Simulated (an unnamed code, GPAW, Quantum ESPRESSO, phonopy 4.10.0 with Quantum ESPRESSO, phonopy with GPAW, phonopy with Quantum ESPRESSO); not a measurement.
# Rb3SBr (Pm-3m): zone-centre modes from displaced atoms

Is this structure of Rb3SBr (Pm-3m) stable at the zone centre, and do the programs agree?

Main program and level: Quantum ESPRESSO 7.5; DFT LDA, plane waves, GBRV ultrasoft pseudopotentials (first level).

The structure was built from a prototype and need not be the compound's stable phase.

## Step 1: The structure

Symmetry: Pm-3m, No. 221, cubic system. The conventional cell has a = 6.384 Å, b = 6.384 Å, c = 6.384 Å, α = 90.00°, β = 90.00°, γ = 90.00°. Nearest to Br lie 12 Rb at 4.51 Å. S has 6 Rb at 3.19 Å nearest. Rb has 2 S at 3.19 Å nearest. Farther neighbours and most contacts between anions are not listed.

## Step 2: A first look

A cheap run with smearing and empty bands tells whether the crystal has a gap, which sets the smearing width and the k meshes later on.

This step: DFT LDA, scalar-relativistic, plane waves, PAW; PAW set soft_1 (unnamed code).

input.yaml reads:

```yaml
crystal:
  lattice:
    - [6.384, 0.0, 0.0]
    - [0.0, 6.384, 0.0]
    - [0.0, 0.0, 6.384]
  atoms:
    - { symbol: Br, position: [0.0, 0.0, 0.0] }
    - { symbol: S, position: [0.5, 0.5, 0.5] }
    - { symbol: Rb, position: [0.5, 0.5, 0.0] }
    - { symbol: Rb, position: [0.5, 0.0, 0.5] }
    - { symbol: Rb, position: [0.0, 0.5, 0.5] }
kpoints:
  mp_grid: { grid: [4, 4, 4] }
hamiltonian:
  xc: lda
  pseudopotentials: { kind: paw, paw: { folder: soft_1 }, xc_functional: pbe }
scf:
  occupations: { method: gaussian, width: 0.1 }
output:
  forces: true
  stress: true
  eigenvalues: true
```

Run with:

```sh
> dft run input.yaml --threads 2 --pin off --max-ram 5120MiB --backend cpu --events-out ev --progress --plain --runs-dir out
```

Numbers of over 12 decimals in the logs are rounded to 6 here.

Output:

```text
Engine: dft, aarch64-unknown-linux-gnu
Pseudopotentials: kind: paw
Pseudopotential: Br, paw, valence charge 7, recommended cutoff 420 eV (normal), soft_1/Br.paw
Pseudopotential: S, paw, valence charge 6, recommended cutoff 420 eV (normal), soft_1/S.paw
Pseudopotential: Rb, paw, valence charge 9, recommended cutoff 420 eV (normal), soft_1/Rb.paw
Functional definition: SPW92
  exchange = slater_x
  correlation = pw_c
Crystal: 5 atoms, lattice volume = 260.183 Å³
Basis set: ecut = 420 eV, 5041 PW (Γ)
Bands: 25, of which v1, the nominal top of the filled ones, is band 20 counted from 1 (19 counted from 0)
Symmetry: 48 space group operations
Space group: Pm-3m (ITA 221), of the structure as read, at distance tolerance 6.4e-5 Å
k-points: 10 of 64
Non-local potential: Br, projectors of the file, l = 0: 2, l = 1: 2, l = 2: 2
Non-local potential: S, projectors of the file, l = 0: 2, l = 1: 2, l = 2: 1
[...]
Σ components = -13081.210849   (vs F -13081.210849, Δ=0.00e0)
--- Forces (eV/Å), atoms counted from 1 ---
  atom   1  Br    -0.00000000    -0.00000000    -0.00000000
  atom   2  S      0.00000000    -0.00000000    -0.00000000
  atom   3  Rb    -0.00000000     0.00000000     0.00000000
  atom   4  Rb    -0.00000000    -0.00000000    -0.00000000
  atom   5  Rb     0.00000000    -0.00000000    -0.00000000
  max |Σ_I F_I| component: 2.83e-30 eV/Å
--- Stress (GPa, compression-positive) ---
       -1.437507       0.000000      -0.000000
       -0.000000      -1.437507       0.000000
        0.000000       0.000000      -1.437507
  P = ⅓ Tr σ = -1.4375 GPa (-14.375 kbar)
--- Band table (eV; the first three rows and the last of 10) ---
  k-point 0: bands = [... 16 lower, -0.3443, 1.5020, 1.5020, 1.5020, 2.5953, 4.6673, 4.6673, 5.4967]
  k-point 1: bands = [... 16 lower, -0.3506, 1.0659, 1.4599, 1.4599, 3.0847, 4.7335, 4.9771, 5.6428]
  k-point 2: bands = [... 16 lower, -0.3569, 0.7155, 1.4198, 1.4198, 3.9429, 4.2027, 5.4990, 5.8589]
  k-point 9: bands = [... 16 lower, -0.4060, 0.5977, 0.5977, 0.5977, 5.1101, 5.3046, 5.3046, 5.3046]
[key lines of the parts left out:]
SCF converged after 9 iterations
Free energy (F): -13081.210849 eV
Fermi energy:    2.053702 eV
```

Run time: 5.2 s. Hardware: 2 threads of Arm Neoverse V1, shared host; peak memory 0.48 GiB.

Numbers from this step:

```
pressure          : -1.438 GPa
gap on the k-mesh : 1.093 eV
volume per atom   : 52.04 Å³
```

A gap of 1.1 eV opens on this mesh, so the crystal is taken as an insulator; the start stands at -1.4 GPa.

## Step 3: Relaxing the cell, Quantum ESPRESSO LDA

A level has its own equilibrium cell, which is sought here; levels that aren't relaxed below take the first one's cell. Plane waves with GBRV ultrasoft potentials: the basis doesn't move with the atoms and converges with the cutoff.

This step: DFT LDA, plane waves, GBRV ultrasoft pseudopotentials (Quantum ESPRESSO 7.5).

relax.py reads:

```python
import os
import numpy as np
from ase.io import read, write
from ase.calculators.espresso import Espresso, EspressoProfile
from ase.constraints import FixSymmetry
from ase.optimize import BFGS
from ase.filters import FrechetCellFilter

def calculator(label):
    return Espresso(profile=EspressoProfile(command='mpirun -n 2 pw.x -nk 2', pseudo_dir=os.path.abspath('pseudo')), directory=label,
                    pseudopotentials={'Br': 'Br.upf', 'S': 'S.upf', 'Rb': 'Rb.upf'}, kpts=(4, 4, 4),
                    input_data=dict(ecutwfc=54.0, ecutrho=324.0, occupations='smearing', smearing='gaussian', degauss=0.002, conv_thr=1e-10,
                                    mixing_beta=0.7, electron_maxstep=200, tprnfor=True, tstress=True))

atoms = read('POSCAR')
atoms.set_constraint(FixSymmetry(atoms, symprec=1e-3))
atoms.calc = calculator('relax')
opt = BFGS(FrechetCellFilter(atoms), trajectory='relax.traj')
if not opt.run(fmax=0.002, steps=80):
    raise RuntimeError('relaxation not converged')
print('cell', atoms.cell.cellpar().round(4), 'volume per atom', round(atoms.get_volume() / len(atoms), 4))
```

POSCAR reads:

```
Br S  Rb
 1.0000000000000000
     6.3840000000000003    0.0000000000000000    0.0000000000000000
     0.0000000000000000    6.3840000000000003    0.0000000000000000
     0.0000000000000000    0.0000000000000000    6.3840000000000003
 Br  S   Rb 
   1   1   3
Direct
  0.0000000000000000  0.0000000000000000  0.0000000000000000
  0.5000000000000000  0.5000000000000000  0.5000000000000000
  0.5000000000000000  0.5000000000000000  0.0000000000000000
  0.5000000000000000  0.0000000000000000  0.5000000000000000
  0.0000000000000000  0.5000000000000000  0.5000000000000000
```

Run with:

```sh
> python relax.py
```

Output:

```text
[clock times left out]
Step          Energy          fmax
BFGS:    0    -3140.785495        0.472331
BFGS:    1    -3140.794899        0.461857
BFGS:    2    -3140.965558        0.090907
BFGS:    3    -3140.970480        0.019466
BFGS:    4    -3140.970788        0.000618
cell [ 6.0762  6.0762  6.0762 90.     90.     90.    ] volume per atom 44.8658
```

Step by step:

| step | energy less that of the first step (eV) | volume (Å³) |
| --- | --- | --- |
| 1 | 0.0000 | 260.18 |
| 2 | -0.0094 | 259.13 |
| 3 | -0.1801 | 229.83 |
| 4 | -0.1850 | 223.17 |
| 5 | -0.1853 | 224.33 |

| conventional cell, symmetrised | before | after | change |
| --- | --- | --- | --- |
| a (Å) | 6.384 | 6.076 | -4.8 % |
| b (Å) | 6.384 | 6.076 | -4.8 % |
| c (Å) | 6.384 | 6.076 | -4.8 % |
| volume (Å³/atom) | 52.04 | 44.87 | -13.8 % |

The relaxed structure:

```
Br S Rb
1.0
     6.07615    0.00000    0.00000
     0.00000    6.07615    0.00000
     0.00000    0.00000    6.07615
Br S Rb
1 1 3
Cartesian
  0.0000 0.0000 0.0000
  3.0381 3.0381 3.0381
  3.0381 3.0381 0.0000
  3.0381 0.0000 3.0381
  0.0000 3.0381 3.0381
```

Numbers from this step:

| Property | Result |
| --- | --- |
| volume per atom | 44.87 Å³ |

The cutoff is raised for this step, since the stress converges more slowly than the forces and a low one would shrink the cell.

## Step 4: Displaced cells, Quantum ESPRESSO LDA (own cell)

At the zone centre all cells move alike, so single atoms of the unit cell are moved, by 0.01 Å along the few directions that symmetry leaves unlike.

forces.py reads:

```python
import os
import numpy as np
from ase.io import read, write
from ase.calculators.espresso import Espresso, EspressoProfile
from glob import glob

def calculator(label):
    return Espresso(profile=EspressoProfile(command='mpirun -n 2 pw.x -nk 2', pseudo_dir=os.path.abspath('pseudo')), directory=label,
                    pseudopotentials={'Br': 'Br.upf', 'S': 'S.upf', 'Rb': 'Rb.upf'}, kpts=(4, 4, 4),
                    input_data=dict(ecutwfc=40.0, ecutrho=240.0, occupations='smearing', smearing='gaussian', degauss=0.002, conv_thr=1e-10,
                                    mixing_beta=0.7, electron_maxstep=200, tprnfor=True, tstress=False))

forces = []
for name in sorted(glob('POSCAR-*')):
    atoms = read(name, format='vasp')
    atoms.calc = calculator(name.replace('POSCAR', 'disp'))
    forces.append(atoms.get_forces())
    print(name, 'energy', round(atoms.get_potential_energy(), 6), 'eV  largest force', round(float(abs(forces[-1]).max()), 5), 'eV/A', flush=True)
np.save('forces.npy', np.array(forces))
```

POSCAR reads:

```
Br S  Rb
 1.0000000000000000
     6.0761516999999969    0.0000000000000000    0.0000000000000000
     0.0000000000000000    6.0761516999999969    0.0000000000000000
     0.0000000000000000    0.0000000000000000    6.0761516999999969
 Br  S   Rb 
   1   1   3
Direct
  0.0000000000000000  0.0000000000000000  0.0000000000000000
  0.5000000000000000  0.5000000000000000  0.5000000000000000
  0.5000000000000000  0.5000000000000000  0.0000000000000000
  0.5000000000000000  0.0000000000000000  0.5000000000000000
  0.0000000000000000  0.5000000000000000  0.5000000000000000
```

displace.py reads:

```python
import phonopy
from phonopy.interface.calculator import read_crystal_structure, write_supercells_with_displacements

cell, info = read_crystal_structure('POSCAR', interface_mode='vasp')
ph = phonopy.Phonopy(cell, supercell_matrix=[1, 1, 1], primitive_matrix='P')
ph.generate_displacements(distance=0.01)
write_supercells_with_displacements('vasp', ph.supercell, ph.supercells_with_displacements)
ph.save('phonopy_disp.yaml')
print(len(ph.supercells_with_displacements), 'displaced supercells of', len(ph.supercell), 'atoms')
```

Run with:

```sh
> python displace.py
> python forces.py
```

Output:

```text
POSCAR-001 energy -3140.969184 eV  largest force 0.00373 eV/A
POSCAR-002 energy -3140.968986 eV  largest force 0.03674 eV/A
POSCAR-003 energy -3140.969028 eV  largest force 0.03363 eV/A
```

The largest force components lie between 0.0037 and 0.037 eV/Å; forces this small want a tight SCF. The forces are taken at 40 Ry, well under the cutoff of the relaxation, so they carry a larger basis error.

## Step 5: From forces to phonons, Quantum ESPRESSO LDA (own cell)

Forces over shifts give the constants, symmetry fills in the rest, and the drift of the forces is removed so that the acoustic modes vanish at Γ.

phonons.py reads:

```python
import numpy as np
import phonopy

ph = phonopy.load('phonopy_disp.yaml', produce_fc=False, is_nac=False)
f = np.load('forces.npy')
ph.forces = f - f.mean(axis=1, keepdims=True)
ph.produce_force_constants()
ph.symmetrize_force_constants()
ph.run_qpoints([[0, 0, 0]])
print('THz', np.round(ph.qpoints.frequencies[0], 3))
ph.set_irreps([0, 0, 0], degeneracy_tolerance=0.05)
ph.show_irreps()
```

Run with:

```sh
> python phonons.py
```

Output:

```text
THz [-1.506 -1.506 -1.506 -1.01  -1.01  -1.01  -0.     0.     0.     1.728
  1.728  1.728  6.245  6.245  6.245]

-------------------------------
  Irreducible representations
-------------------------------
q-point: [0. 0. 0.]
Point group: m-3m
Point group at q-point: m-3m

Original rotation matrices:

     1         2         3         4         5         6
 --------  --------  --------  --------  --------  --------
  1  0  0  -1  0  0   0 -1  0   0  1  0  -1  0  0   1  0  0
  0  1  0   0 -1  0   1  0  0  -1  0  0   0 -1  0   0  1  0
  0  0  1   0  0 -1   0  0  1   0  0 -1   0  0  1   0  0 -1

     7         8         9        10        11        12
 --------  --------  --------  --------  --------  --------
  0  1  0   0 -1  0   1  0  0  -1  0  0   0 -1  0   0  1  0
 -1  0  0   1  0  0   0 -1  0   0  1  0  -1  0  0   1  0  0
  0  0  1   0  0 -1   0  0 -1   0  0  1   0  0 -1   0  0  1

    13        14        15        16        17        18
 --------  --------  --------  --------  --------  --------
 -1  0  0   1  0  0   0  1  0   0 -1  0   0  0  1   0  0 -1
  0  1  0   0 -1  0   1  0  0  -1  0  0   1  0  0  -1  0  0
  0  0 -1   0  0  1   0  0 -1   0  0  1   0  1  0   0 -1  0

    19        20        21        22        23        24
 --------  --------  --------  --------  --------  --------
  0  0  1   0  0 -1   0  0  1   0  0 -1   0  0  1   0  0 -1
  0 -1  0   0  1  0  -1  0  0   1  0  0   0  1  0   0 -1  0
  1  0  0  -1  0  0   0 -1  0   0  1  0  -1  0  0   1  0  0

    25        26        27        28        29        30
 --------  --------  --------  --------  --------  --------
  0  0 -1   0  0  1   0  0 -1   0  0  1   0  0 -1   0  0  1
  1  0  0  -1  0  0   0 -1  0   0  1  0  -1  0  0   1  0  0
  0 -1  0   0  1  0  -1  0  0   1  0  0   0  1  0   0 -1  0

    31        32        33        34        35        36
 --------  --------  --------  --------  --------  --------
  0  0 -1   0  0  1   0  1  0   0 -1  0   1  0  0  -1  0  0
[...]
37        38        39        40        41        42
 --------  --------  --------  --------  --------  --------
[...]
43        44        45        46        47        48
 --------  --------  --------  --------  --------  --------
[...]
Transformation matrix:

 1.000  0.000  0.000
 0.000  1.000  0.000
 0.000  0.000  1.000

Rotation matrices after transformation matrix:

     E         i        C4        S4       C4^2       sgh
 --------  --------  --------  --------  --------  --------
[...]
C4        S4       C4^2       sgh       C2        sgd
 --------  --------  --------  --------  --------  --------
[...]
C4^2       sgh       C2        sgd       C3        S6
 --------  --------  --------  --------  --------  --------
[...]
C2        sgd       C3        S6        C4        S4
 --------  --------  --------  --------  --------  --------
[...]
C3        S6        C2        sgd       C3        S6
 --------  --------  --------  --------  --------  --------
[...]
C4        S4        C3        S6        C4        S4
 --------  --------  --------  --------  --------  --------
[...]
0  1  0   0 -1  0   0  0  1   0  0 -1   0  0  1   0  0 -1
  1  0  0  -1  0  0   1  0  0  -1  0  0   0 -1  0   0  1  0

    C3        S6        C2        sgd       C3        S6
 --------  --------  --------  --------  --------  --------
  0 -1  0   0  1  0  -1  0  0   1  0  0   0 -1  0   0  1  0
  0  0  1   0  0 -1   0  0  1   0  0 -1   0  0 -1   0  0  1
 -1  0  0   1  0  0   0  1  0   0 -1  0   1  0  0  -1  0  0

    C2        sgd       C3        S6        C4        S4
 --------  --------  --------  --------  --------  --------
 -1  0  0   1  0  0   0  1  0   0 -1  0   1  0  0  -1  0  0
  0  0 -1   0  0  1   0  0 -1   0  0  1   0  0 -1   0  0  1
  0 -1  0   0  1  0  -1  0  0   1  0  0   0  1  0   0 -1  0

Character table:

  1 (  -1.506): T1u
    ( 3,   0.0) ( 3, 180.0) ( 1,   0.0) ( 1, 180.0) ( 1, 180.0) ( 1,   0.0)
    ( 1,   0.0) ( 1, 180.0) ( 1, 180.0) ( 1,   0.0) ( 1, 180.0) ( 1,   0.0)
    ( 1, 180.0) ( 1,   0.0) ( 1, 180.0) ( 1,   0.0) ( 0,   0.0) ( 0,   0.0)
    ( 1, 180.0) ( 1,   0.0) ( 0,   0.0) ( 0,   0.0) ( 1,   0.0) ( 1, 180.0)
    ( 0,   0.0) ( 0,   0.0) ( 1, 180.0) ( 1,   0.0) ( 0,   0.0) ( 0,   0.0)
    ( 1,   0.0) ( 1, 180.0) ( 0,   0.0) ( 0,   0.0) ( 1,   0.0) ( 1, 180.0)
    ( 0,   0.0) ( 0,   0.0) ( 1, 180.0) ( 1,   0.0) ( 0,   0.0) ( 0,   0.0)
    ( 1, 180.0) ( 1,   0.0) ( 0,   0.0) ( 0,   0.0) ( 1,   0.0) ( 1, 180.0)

  4 (  -1.010): T2u
    ( 3,   0.0) ( 3, 180.0) ( 1, 180.0) ( 1,   0.0) ( 1, 180.0) ( 1,   0.0)
    ( 1, 180.0) ( 1,   0.0) ( 1, 180.0) ( 1,   0.0) ( 1,   0.0) ( 1, 180.0)
    ( 1, 180.0) ( 1,   0.0) ( 1,   0.0) ( 1, 180.0) ( 0,   0.0) ( 0,   0.0)
    ( 1,   0.0) ( 1, 180.0) ( 0,   0.0) ( 0,   0.0) ( 1, 180.0) ( 1,   0.0)
    ( 0,   0.0) ( 0,   0.0) ( 1,   0.0) ( 1, 180.0) ( 0,   0.0) ( 0,   0.0)
    ( 1, 180.0) ( 1,   0.0) ( 0,   0.0) ( 0,   0.0) ( 1, 180.0) ( 1,   0.0)
    ( 0,   0.0) ( 0,   0.0) ( 1,   0.0) ( 1, 180.0) ( 0,   0.0) ( 0,   0.0)
    ( 1,   0.0) ( 1, 180.0) ( 0,   0.0) ( 0,   0.0) ( 1, 180.0) ( 1,   0.0)

  7 (  -0.000): T1u
[...]
10 (   1.728): T1u
[...]
13 (   6.245): T1u
    ( 3,   0.0) ( 3, 180.0) ( 1,   0.0) ( 1, 180.0) ( 1, 180.0) ( 1,   0.0)
    ( 1,   0.0) ( 1, 180.0) ( 1, 180.0) ( 1,   0.0) ( 1, 180.0) ( 1,   0.0)
    ( 1, 180.0) ( 1,   0.0) ( 1, 180.0) ( 1,   0.0) ( 0,   0.0) ( 0,   0.0)
    ( 1, 180.0) ( 1,   0.0) ( 0,   0.0) ( 0,   0.0) ( 1,   0.0) ( 1, 180.0)
    ( 0,   0.0) ( 0,   0.0) ( 1, 180.0) ( 1,   0.0) ( 0,   0.0) ( 0,   0.0)
    ( 1,   0.0) ( 1, 180.0) ( 0,   0.0) ( 0,   0.0) ( 1,   0.0) ( 1, 180.0)
    ( 0,   0.0) ( 0,   0.0) ( 1, 180.0) ( 1,   0.0) ( 0,   0.0) ( 0,   0.0)
    ( 1, 180.0) ( 1,   0.0) ( 0,   0.0) ( 0,   0.0) ( 1,   0.0) ( 1, 180.0)
```

Worked out from the results:

```
highest optical zone-centre mode (no LO-TO term) : 208.3 cm⁻¹
lowest optical zone-centre mode                  : -50.23 cm⁻¹
```

No LO-TO term; unit eigenvectors of the mass-weighted matrix. The modes at Γ (shares of kinetic energy by element, %) (negative means imaginary):

| mode | frequency (cm⁻¹) | symmetry | Br % | S % | Rb % |
| --- | --- | --- | --- | --- | --- |
| 1 | -50.2 | T1u | 60 | 1 | 39 |
| 2 | -50.2 | T1u | 60 | 1 | 39 |
| 3 | -50.2 | T1u | 60 | 1 | 39 |
| 4 | -33.7 | T2u | 0 | 0 | 100 |
| 5 | -33.7 | T2u | 0 | 0 | 100 |
| 6 | -33.7 | T2u | 0 | 0 | 100 |
| 7 | 0.0 | T1u | 22 | 9 | 70 |
| 8 | 0.0 | T1u | 22 | 9 | 70 |
| 9 | 0.0 | T1u | 22 | 9 | 70 |
| 10 | 57.6 | T1u | 18 | 22 | 60 |
| 11 | 57.6 | T1u | 18 | 22 | 60 |
| 12 | 57.6 | T1u | 18 | 22 | 60 |
| 13 | 208.3 | T1u | 0 | 68 | 32 |
| 14 | 208.3 | T1u | 0 | 68 | 32 |
| 15 | 208.3 | T1u | 0 | 68 | 32 |

Displacements in mode 2 (-50.2 cm⁻¹), the largest set to 1:
```
Br1 -0.46 -0.03  1.00
S2  -0.09 -0.01  0.20
Rb3  0.25  0.02  0.09
Rb4  0.25  0.00 -0.55
Rb5 -0.04  0.02 -0.55
```

Displacements in mode 13 (208.3 cm⁻¹), the largest set to 1:
```
Br1  0.00  0.00 -0.01
S2   0.00  0.00  1.00
Rb3  0.00  0.00 -0.42
Rb4  0.00  0.00  0.03
Rb5  0.00  0.00  0.03
```

The lowest optical mode at Γ is imaginary, 50i cm⁻¹.

## Step 6: The level's own cell, GPAW LDA

A level has its own equilibrium cell, which is sought here; levels that aren't relaxed below take the first one's cell. Plane waves don't move with the atoms and converge with the cutoff; the PAW setups add fixed atomic parts.

This step: DFT LDA, scalar-relativistic, plane waves, GPAW PAW setups (GPAW 26.7.0).

relax.py reads:

```python
import os
import numpy as np
from ase.io import read, write
from gpaw import GPAW, PW, FermiDirac
from ase.constraints import FixSymmetry
from ase.optimize import BFGS
from ase.filters import FrechetCellFilter

def calculator(label):
    return GPAW(mode=PW(650), xc='LDA', kpts={'size': (4, 4, 4), 'gamma': True}, occupations=FermiDirac(0.01),
                convergence={'forces': 1e-4, 'density': 1e-7}, maxiter=200, txt=label + '.txt')

atoms = read('POSCAR')
atoms.set_constraint(FixSymmetry(atoms, symprec=1e-3))
atoms.calc = calculator('relax')
opt = BFGS(FrechetCellFilter(atoms), trajectory='relax.traj')
if not opt.run(fmax=0.002, steps=80):
    raise RuntimeError('relaxation not converged')
print('cell', atoms.cell.cellpar().round(4), 'volume per atom', round(atoms.get_volume() / len(atoms), 4))
```

POSCAR is that of step 4.

Run with:

```sh
> mpirun -n 2 gpaw python relax.py
```

Output:

```text
[clock times left out]
Step          Energy          fmax
BFGS:    0      -15.635643        0.009577
BFGS:    1      -15.635646        0.009258
BFGS:    2      -15.635795        0.000024
cell [ 6.0811  6.0811  6.0811 90.     90.     90.    ] volume per atom 44.9765
cell [ 6.0811  6.0811  6.0811 90.     90.     90.    ] volume per atom 44.9765
```

Little changed from the start: no atom moved by 0.005 Å and no cell edge by 0.1 %.

Worked out from the results:

```yaml
volume_per_atom: 44.98 Å³
```

Its volume is 0.2 % above that of the first level. The cutoff is raised for this step, since the stress converges more slowly than the forces and a low one would shrink the cell.

(Continued in part 2 of 2.)

[Host names and launcher messages were left out of these logs when they were recorded.]

[Logs are printed without paths, hosts, clocks, repeated set-up lines and the standing remarks that a program may print on its own settings, such as how far it seeks lower states.]

[Hosts, paths, dates, database ids (printed as entryN), source tags and the programs' standing remarks are cut or masked in the printed files.]
